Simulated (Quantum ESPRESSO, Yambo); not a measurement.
Two runs on AlN (honeycomb monolayer).

The cell holds 2 atoms: 1 Al and 1 N. Its edges and angles: a = 3.127 Å, b = 3.127 Å, c = 14.000 Å, α = 90.0°, β = 90.0°, γ = 120.0°. Vacuum lies along c.

```xyz
2
Lattice="3.1274 0.0000 0.0000 -1.5637 2.7084 0.0000 0.0000 0.0000 14.0000" Properties=species:S:1:pos:R:3
Al    0.0000    1.8056    7.0000
N     1.5637    0.9028    7.0000
```

The structure was relaxed with PBE. The runs that relaxed it are not among those shown.

The first (Yambo, G0W0 on PBE, norm-conserving files, 9×9×1 mesh, 59 bands, screening to 108.8 eV, Godby-Needs plasmon pole) moved the gap on the mesh from 2.91 eV to 5.04 eV.

Q: What gap does the second give (Yambo, evGW on PBE, norm-conserving files, 9×9×1 mesh, 59 bands, screening to 108.8 eV, Godby-Needs plasmon pole, carried to self-consistency)?

5.89 eV, that is +0.85 eV from the first. Updating W too weakens the screening and widens the gap further.

Measured cost of this study's runs, whether or not they are used above (PBE, AlN, 2 atoms, cutoff 72 Ry), all on 4 MPI ranks of Arm Neoverse V1, shared host:

| program | run | k-mesh | bands | runs | wall time |
| --- | --- | --- | --- | --- | --- |
| Quantum ESPRESSO's pw.x | SCF | 12×12×1 | – | 1 | 7.7 s |
| Quantum ESPRESSO's pw.x | states at fixed density | 9×9×1 | 59 | 1 | 10 s |

Each time is that of one step. Some steps read the files of earlier runs, which need not all be listed here.

[Paths, hosts, dates, memory and timing lines, banners, echoed tables and standing remarks are left out of the program output.]

[Logs are printed without paths, hosts, clocks, repeated set-up lines and the standing remarks that a program may print on its own settings, such as how far it seeks lower states.]

[Runs of the session that timed out or met a known fault of the program may be left out.]

[Hosts, paths, dates, database ids (printed as entryN), source tags and the programs' standing remarks are cut or masked in the printed files.]

[This study's Quantum ESPRESSO runs used version 7.5.]
